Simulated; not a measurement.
# Electron–phonon scattering in Mg (P6_3/mmc), part 2 of 3

How good a conductor is Mg (P6_3/mmc) when only phonons scatter, and how much computing does the answer need?

DFT PBE, scalar-relativistic, plane waves, PAW.

So far. Step 2 (Relaxation): The largest force is now zero by symmetry and the largest stress component 0.0027 GPa. Step 3 (Tight relaxation): The largest force is now zero by symmetry and the largest stress component 0.0053 GPa, small enough for phonons. The relaxed cell has a = 3.208, c = 5.152 Å (conventional setting).

## (4) Coupling and resistivity: q 6×6×3, k 12×12×6, scattering 24×24×12

Phonons, couplings and the Boltzmann equation in one run.

Input file input.yaml:

```yaml
crystal:
  lattice:
    - [3.20784335, 0.0, 0.0]
    - [-1.603921675, 2.7780738325, 0.0]
    - [0.0, 0.0, 5.1520374876]
  atoms:
    - { symbol: Mg, position: [0.3333333333, 0.6666666667, 0.25] }
    - { symbol: Mg, position: [0.6666666667, 0.3333333333, 0.75] }
kpoints:
  mp_grid: { grid: [12, 12, 6] }
hamiltonian:
  xc: pbe
scf:
  occupations: { method: methfessel_paxton, width: 0.2 }
output:
  eigenvalues: true
phonons:
  method: dfpt
  qmesh: [6, 6, 3]
  temperatures: { t_max: 1000, t_step: 50 }
  qpath:
    path:
      - [[0.0, 0.0, 0.0], [0.5, 0.0, 0.0], [0.33333333, 0.33333333, 0.0], [0.0, 0.0, 0.0], [0.0, 0.0, 0.5], [0.5, 0.0, 0.5], [0.33333333, 0.33333333, 0.5], [0.0, 0.0, 0.5]]
      - [[0.5, 0.0, 0.5], [0.5, 0.0, 0.0]]
    npoints: 6
  electrical_resistivity:
    mesh: [24, 24, 12]
    temperatures: [20.0, 50.0, 80.0, 100.0, 150.0, 200.0, 273.0, 300.0, 400.0, 500.0, 600.0, 800.0]
  superconductivity: { mesh: [24, 24, 12] }
```

Run with:

```sh
$ dft run input.yaml --threads 16 --pin off --max-ram 122880MiB --backend cuda --events-out ev --progress --plain --runs-dir out
```

Numbers of over 12 decimals in the logs are rounded to 6 here.

The log of the run:

```text
[...]
Crystal: 2 atoms, lattice volume = 45.913 Å³
Basis set: ecut = 420 eV, 905 PW (Γ), exchange–correlation on 48×48×72 points (8 copies of the dense FFT grid, shifted against one another)
Bands: 14, of which v1, the nominal top of the filled ones, is band 10 counted from 1 (9 counted from 0)
Symmetry: 24 space group operations
k-points: 76 of 864
[...]
SCF iter   1: F=—  HF=-3847.609078 eV  |F-HF|=—  |Δ(HF+E_count)|=         —  Δρ=9.62e-4  dr2=5.21e-4  ethr=1.77e-3  ⟨swp⟩=5.0  Hψ=5341  notcnv=0
[...]
SCF iter   2: F=—  HF=-3847.608991 eV  |F-HF|=—  |Δ(HF+E_count)|=   8.68e-5  S|Δr|=    0.00e0  Δρ=6.62e-4  dr2=2.56e-4  ethr=2.60e-6  ⟨swp⟩=2.1  Hψ=2120  notcnv=0
[...]
SCF iter   8: F=-3847.609066 eV  HF=-3847.609066 eV  |F-HF|=4.55e-13  |Δ(HF+E_count)|=  6.14e-11  S|Δr|=    0.00e0  Δρ=2.50e-8  dr2=1.06e-13  ethr=1.00e-12  ⟨swp⟩=5.0  Hψ=3922  notcnv=0
SCF 1 converged in 8 iterations: F = -3847.609066 eV  dr2 = 1.06e-13
[...]
NSCF: frozen V_eff on 76 k-points, pencils in batches of 32, up to order 56
[...]
NSCF: frozen V_eff on 76 k-points
[...]
DFPT response loops at q = (0, 0, 0) (fractional): preconditioner auto → Kerker (q_TF=auto, 2.375 Å⁻¹) (partly filled bands, converged f_vac=0.000); β = 1.00, the filter's whole step (`scf.mixing.beta` (0.50) is not read by the response loops under this deck's `scf.mixing.preconditioner`; to damp them name `kerker` or `kerker_dos`, under which they read `scf.mixing.beta`, and type it under 1.00, their step now; both keys bind the ground state too); Anderson in place of MSR1; while a model of the screening serves, it and β = 1 on shorter waves in the place of filter and β
[...]
SCF 2 converged in 8 iterations: F = -3847.609066 eV  dr2 = 1.04e-13
[...]
SCF converged after 8 iterations
[...]
mean free path at 20 K (of a tensor a third of its trace): 30538 nm by what each carries, 20016 by the Fermi surface alone
[...]
Hall coefficient in a weak field at 80 K (a third of the trace): -8.698e-11 m³/C (as a tensor it moves by 39.9 % between the two finest meshes); by each state's relaxation time: -8.979e-11 m³/C; by a constant relaxation time: -5.901e-11 m³/C
[...]
the resistivity times a path that all electrons share, by the Fermi surface of the deck's mesh alone (a third of the trace): 1.015e-15 Ω·m²
  not converged in the mesh (λ; λ_tr; the resistivity at 20 K by 18.79 %; the resistivity at 50 K by 25.23 %; the resistivity at 80 K by 34.76 %; the resistivity at 100 K by 37.94 %; the resistivity at 150 K by 41.35 %; the resistivity at 200 K by 42.54 %; the resistivity at 273 K by 43.20 %; the resistivity at 300 K by 43.32 %; the resistivity at 400 K by 43.52 %; the resistivity at 500 K by 43.57 %; the resistivity [...]
  vibrations of 108 cells: unjudged by the run; compare a larger repeat
  the changes of the potential over all sites missed a rigid shift's by 0.00 % (the site terms' by 0.00 %)
  at the force constants' own smearing the fine mesh and the k-points of their solves give squared frequencies that differ by 4.6 % of the larger at the most, at (0, 0, 0.3333)
--- Superconductivity: potentials and phonons of a 6×6×3 supercell ---
           mesh         λ    ħω_log (meV)  μ* declared at (meV)
       24×24×12    0.2479          20.193               22.874
        12×12×6    0.2348          20.662               23.035
          6×6×3    0.2049          21.843               23.466
  λ by the species' shares of the modes' patterns: Mg 0.2479
  with the Fermi level up to 31.2 meV (the hardest mode) off, states and modes as they are: density of states 0.4025 to 0.4147 /eV of one spin and cell, λ 0.2403 to 0.2487
  transition temperature on the deck's mesh (K), isotropic and anisotropic, restricted to the Fermi surface (FSR) and over the full bandwidth (FBW), and the last with the density of states resolved in a narrower window:
        μ*   McMillan   Allen–Dynes      iso. FSR      iso. FBW    aniso. FSR    aniso. FBW  narrow window
      0.08      0.047         0.047    none_found    none_found    none_found    none_found     none_found
      0.10      0.011         0.011    none_found    none_found    none_found    none_found     none_found
      0.12      0.001         0.001    none_found    none_found    none_found    none_found     none_found
      0.13      0.000         0.000    none_found    none_found    none_found    none_found     none_found
      0.14      0.000         0.000    none_found    none_found    none_found    none_found     none_found
      0.16      0.000         0.000    none_found    none_found    none_found    none_found     none_found
      0.20      0.000         0.000    none_found    none_found    none_found    none_found     none_found
  none_found: no transition down to 0.1 K
  isotope coefficients −∂ln Tc/∂ln M under μ* = 0.13, the force constants as they are, of the isotropic transitions restricted to the Fermi surface and over the full bandwidth: Mg - and -
  not converged in the mesh (λ): between neighbouring meshes, the two finest first, λ moves by 5.31 % and 12.73 % and the anisotropic transition temperature over the full bandwidth at μ* = 0.13 by nothing (neither mesh has one) and nothing (neither mesh has one); converged means that the two finest part by at most 2.00 % and 5.00 %
  vibrations of 108 cells: unjudged by the run; compare a larger repeat
[...]
```

It took 62 s on 1 × NVIDIA GB200 with 16 threads of Arm Neoverse V2, shared host; peak memory 5.7 GiB; 8.1 min of CPU time.

Numbers from this step:

```yaml
zero_point_energy: 0.06248 eV/cell
share_of_imaginary_modes_in_the_plain_interpolation_between_solved_wavevectors: 0
highest_frequency_solved_or_plainly_interpolated: 256.2 cm⁻¹
debye_temperature_second_moment: 324 K
resistivity_at_300_k: 4.264 μΩ cm, mean of the axes
coupling_constant_lambda: 0.2479
density_of_states_at_the_fermi_level: 0.4136 states/eV a spin and cell
log_mean_phonon_energy_omega_log: 20.19 meV
transport_coupling_constant_lambda_tr: 0.2087, 0.2087, 0.206 (xx, yy, zz)
drude_plasma_energy: 7.265, 7.265, 7.641 eV (xx, yy, zz)
resistivity_times_mean_free_path: 10.29, 10.29, 9.865 × 10⁻¹⁶ Ω m² (xx, yy, zz)
second_moment_phonon_energy_omega: 22.87 meV
coupling_lambda_by_branch: 0.0234, 0.0301, 0.0343, 0.0367, 0.0623, 0.061 (branches by rank of frequency)
```

Some points of the scattering mesh along the symmetry lines, up to three branches each (those of largest λ), at most 39 rows; the frequencies are those of the scattering step, which can differ from the solved and plainly interpolated ones; single rows converge slowly. Mode couplings:

```
    q1      q2    q3  branch  ħω (meV)      λ_q  half width (meV)
0.2917       0     0       4     21.69   0.0737             0.045
0.2917       0     0       5     24.95   0.0595            0.0481
0.2917       0     0       6     28.17   0.0615            0.0634
0.4167  0.1667     0       1     17.87   0.0643            0.0267
0.4167  0.1667     0       5     26.23    0.058            0.0518
0.4167  0.1667     0       6     28.25   0.0529            0.0549
0.1667  0.1667     0       4     23.03   0.0815            0.0562
0.1667  0.1667     0       5     24.14   0.0547            0.0414
0.1667  0.1667     0       6     28.17   0.0535            0.0552
     0       0  0.25       1       6.5   0.0648           0.00356
     0       0  0.25       2       6.5   0.0648           0.00356
     0       0  0.25       3     12.21    0.079            0.0153
0.1667       0   0.5       3     15.04    0.047            0.0138
0.1667       0   0.5       5      23.9   0.0916            0.0681
0.1667       0   0.5       6      23.9   0.0916            0.0681
0.4583       0   0.5       3     19.43   0.0122           0.00598
0.4583       0   0.5       5     30.06   0.0544            0.0639
0.4583       0   0.5       6     30.06   0.0544            0.0639
0.2917  0.2917   0.5       3     24.57    0.042             0.033
0.2917  0.2917   0.5       5     28.69   0.0648            0.0693
0.2917  0.2917   0.5       6     28.69   0.0648            0.0693
     0       0   0.5       1     11.74  0.00153           2.74e-4
     0       0   0.5       5     22.33   0.0284            0.0184
     0       0   0.5       6     22.33   0.0284            0.0184
   0.5       0     0       2     16.68   0.0675            0.0244
   0.5       0     0       5     27.21   0.0747            0.0719
   0.5       0     0       6     28.86   0.0717            0.0776
```

By its own test the run is not converged in the mesh. λ = 0.248 and 4.26 μΩ cm at 300 K. The run's own test puts 43 % between its two finest meshes on the component of the resistivity at 300 K that moves most, so it is not converged.

## (5) Coupling and resistivity: q 6×6×3, k 18×18×9, scattering 30×30×16

The next rung changes the k mesh of the density and its response; the scattering mesh, which samples the Fermi surface.

Changes to input.yaml since step 4:

```diff
@@ -9,3 +9,3 @@
 kpoints:
-  mp_grid: { grid: [12, 12, 6] }
+  mp_grid: { grid: [18, 18, 9] }
 hamiltonian:
@@ -26,4 +26,4 @@
   electrical_resistivity:
-    mesh: [24, 24, 12]
+    mesh: [30, 30, 16]
     temperatures: [20.0, 50.0, 80.0, 100.0, 150.0, 200.0, 273.0, 300.0, 400.0, 500.0, 600.0, 800.0]
-  superconductivity: { mesh: [24, 24, 12] }
+  superconductivity: { mesh: [30, 30, 16] }
```

The log of the run:

```text
[...]
Crystal: 2 atoms, lattice volume = 45.913 Å³
Basis set: ecut = 420 eV, 905 PW (Γ), exchange–correlation on 48×48×72 points (8 copies of the dense FFT grid, shifted against one another)
Bands: 14, of which v1, the nominal top of the filled ones, is band 10 counted from 1 (9 counted from 0)
Symmetry: 24 space group operations
k-points: 185 of 2916
[...]
0.13      0.001         0.001    none_found    none_found    none_found    none_found     none_found
      0.14      0.000         0.000    none_found    none_found    none_found    none_found     none_found
      0.16      0.000         0.000    none_found    none_found    none_found    none_found     none_found
      0.20      0.000         0.000    none_found    none_found    none_found    none_found     none_found
  none_found: no transition down to 0.1 K
[...]
vibrations of 108 cells: unjudged by the run; compare a larger repeat
[...]
[key lines of the parts left out:]
SCF converged after 8 iterations
```

Run time: 99 s. Hardware: 1 × NVIDIA GB200 with 16 threads; peak memory 5.8 GiB; 15 min of CPU time.

Numbers from this step:

```
zero-point energy                                 : 0.06270 eV/cell
highest frequency, solved or plainly interpolated : 252.2 cm⁻¹
Debye temperature (second moment)                 : 325 K
resistivity at 300 K                              : 4.192 μΩ cm, mean of the axes
coupling constant λ                               : 0.2546
density of states at the Fermi level              : 0.4215 states/eV a spin and cell
log mean phonon energy ħω_log                     : 20.25 meV
transport coupling constant λ_tr                  : 0.2139, 0.2139, 0.2087 (xx, yy, zz)
Drude plasma energy                               : 7.416, 7.416, 7.878 eV (xx, yy, zz)
resistivity times mean free path                  : 9.981, 9.981, 9.408 × 10⁻¹⁶ Ω m² (xx, yy, zz)
second-moment phonon energy ħω₂                   : 22.89 meV
coupling λ by branch                              : 0.024, 0.0305, 0.0346, 0.0379, 0.0649, 0.0628 (branches by rank of frequency)
```

The Eliashberg function α²F by phonon energy; read off at these points:

```
phonon energy (meV)      α²F   α²F tr
                1.0   6.0e-5        0
                2.0  0.00101   6.4e-4
                3.0  0.00212  0.00202
                4.0  0.00367  0.00377
                5.0  0.00531  0.00561
                6.0  0.00726  0.00746
                7.0  0.00941  0.00961
                8.0   0.0115   0.0120
                9.0   0.0138   0.0145
               10.0   0.0164   0.0175
               11.0   0.0195   0.0211
               12.0   0.0235   0.0260
               13.0   0.0290   0.0324
               14.0   0.0358   0.0397
               15.0   0.0477   0.0533
               16.0   0.0709   0.0777
               17.0   0.0989    0.107
               18.0   0.0841   0.0827
               19.0   0.0799   0.0714
               20.0   0.0883   0.0743
               21.0    0.105   0.0844
               22.0    0.129    0.102
               23.0    0.126   0.0955
               24.0    0.162    0.121
               25.0    0.182    0.135
               26.0    0.183    0.128
               27.0    0.248    0.170
               28.0    0.446    0.320
               28.4    0.566    0.414
               29.0    0.418    0.300
               30.0    0.119   0.0753
               31.0  0.00741  0.00424
```

By its own test the run is not converged in the mesh. λ = 0.255 and 4.19 μΩ cm at 300 K, against 0.248 and 4.26 in the run with q 6×6×3, k 12×12×6, scattering 24×24×12 (+2.7 % and -1.7 %). The run's own test puts 26 % between its two finest meshes on the component of the resistivity at 300 K that moves most, more than that change.

## (6) Resistivity: q 7×7×4, k 21×21×12, scattering 36×36×20

The next rung changes the q mesh, which sets the reach of the force constants and couplings; the k mesh of the density and its response; the scattering mesh, which samples the Fermi surface.

input.yaml, the sections that differ from step 5:

```yaml
kpoints:
  mp_grid: { grid: [21, 21, 12] }
phonons:
  method: dfpt
  qmesh: [7, 7, 4]
  temperatures: { t_max: 1000, t_step: 50 }
  qpath:
    path:
      - [[0.0, 0.0, 0.0], [0.5, 0.0, 0.0], [0.33333333, 0.33333333, 0.0], [0.0, 0.0, 0.0], [0.0, 0.0, 0.5], [0.5, 0.0, 0.5], [0.33333333, 0.33333333, 0.5], [0.0, 0.0, 0.5]]
      - [[0.5, 0.0, 0.5], [0.5, 0.0, 0.0]]
    npoints: 6
  electrical_resistivity:
    mesh: [36, 36, 20]
    temperatures: [20.0, 50.0, 80.0, 100.0, 150.0, 200.0, 273.0, 300.0, 400.0, 500.0, 600.0, 800.0]
  superconductivity: { mesh: [36, 36, 20] }
# crystal, hamiltonian, scf, output: as in step 5
```

The log of the run:

```text
[...]
Crystal: 2 atoms, lattice volume = 45.913 Å³
Basis set: ecut = 420 eV, 905 PW (Γ), exchange–correlation on 48×48×72 points (8 copies of the dense FFT grid, shifted against one another)
Bands: 14, of which v1, the nominal top of the filled ones, is band 10 counted from 1 (9 counted from 0)
Symmetry: 24 space group operations
k-points: 336 of 5292
[...]
0.13      0.001         0.001    none_found    none_found    none_found    none_found     none_found
      0.14      0.000         0.000    none_found    none_found    none_found    none_found     none_found
      0.16      0.000         0.000    none_found    none_found    none_found    none_found     none_found
      0.20      0.000         0.000    none_found    none_found    none_found    none_found     none_found
  none_found: no transition down to 0.1 K
[...]
vibrations of 196 cells: unjudged by the run; compare a larger repeat
[...]
[key lines of the parts left out:]
SCF converged after 8 iterations
```

Wall time 3.3 min (1 × NVIDIA GB200 with 16 threads); peak memory 10 GiB; 30 min of CPU time.

Numbers from this step:

```yaml
zero_point_energy: 0.06272 eV/cell
highest_frequency_solved_or_plainly_interpolated: 253.2 cm⁻¹
resistivity_at_300_k: 4.178 μΩ cm, mean of the axes
coupling_constant_lambda: 0.2578
density_of_states_at_the_fermi_level: 0.4266 states/eV a spin and cell
log_mean_phonon_energy_omega_log: 20.14 meV
transport_coupling_constant_lambda_tr: 0.2168, 0.2168, 0.2102 (xx, yy, zz)
drude_plasma_energy: 7.428, 7.428, 7.98 eV (xx, yy, zz)
resistivity_times_mean_free_path: 9.968, 9.968, 9.126 × 10⁻¹⁶ Ω m² (xx, yy, zz)
second_moment_phonon_energy_omega: 22.87 meV
coupling_lambda_by_branch: 0.0243, 0.0308, 0.0352, 0.038, 0.0661, 0.0635 (branches by rank of frequency)
```

Solved on the 7×7×4 mesh alone; all other wavevectors are interpolated. The phonon branches at the labelled points (cm⁻¹):

```
    point  branch 1  branch 2  branch 3  branch 4  branch 5  branch 6
        Γ         0         0         0       127       127       253
  halfway        85        89       154       157       189       235
        M       120       135       183       202       219       232
  halfway       144       145       191       195       212       228
        K       171       171       183       192       192       223
  halfway       100       105       148       185       194       227
        Γ         0         0         0       127       127       253
  halfway        53        53       102       119       119       232
        A        95        95        95        95       182       182
  halfway       124       124       140       140       208       208
        L       153       153       158       158       242       242
  halfway       139       139       184       184       237       237
        H       136       136       204       204       231       231
  halfway       128       128       156       156       215       215
        A        95        95        95        95       182       182
jump to L       153       153       158       158       242       242
  halfway       130       142       175       185       229       241
        M       120       135       183       202       219       232
```

The phonon branches as a text plot (rows in cm⁻¹):

```
    248 |**                   ****                           *
    237 |  ***   *          **             ******  **        ****
    227 |     *** *******  *      *       *      **  **       **
    216 |     ******     **        *                   *        *
    206 |      **** *  ****         *    *       **
    195 |     *    ******  *           **       *  **   **     **
    185 |    * **********  *         **                   *** ***
    174 |     *      **                        *     **       *
    164 |  **       ** **** **      *         *              *
    153 |    *      *  **  ***            *****        *     *
    142 | ***      *     **   **         **    *             ***
    132 |**    *****          ***  *            **********    * *
    121 |      ****      ** **   **    ***                     **
    111 |  ** *                    *   **               **
    100 |     *            *      * * *                   **
     90 |    *                       *                      *
     79 |                           *
     69 |                   ****   *
     58 | ***                     *
     47 |
     37 | *                   ** *
     26 |
     16 |                        *
      5 |*                      *
         Γ       M    K         Γ    A       L    H        A|L  M
```

By its own test the run is not converged in the mesh. λ = 0.258 and 4.18 μΩ cm at 300 K, against 0.255 and 4.19 in the run with q 6×6×3, k 18×18×9, scattering 30×30×16 (+1.3 % and -0.3 %).

[end of part 2 of 3]

[Logs are printed without paths, hosts, clocks, repeated set-up lines and the standing remarks that a program may print on its own settings, such as how far it seeks lower states.]

[Hosts, paths, dates, database ids (printed as entryN), source tags and the programs' standing remarks are cut or masked in the printed files.]
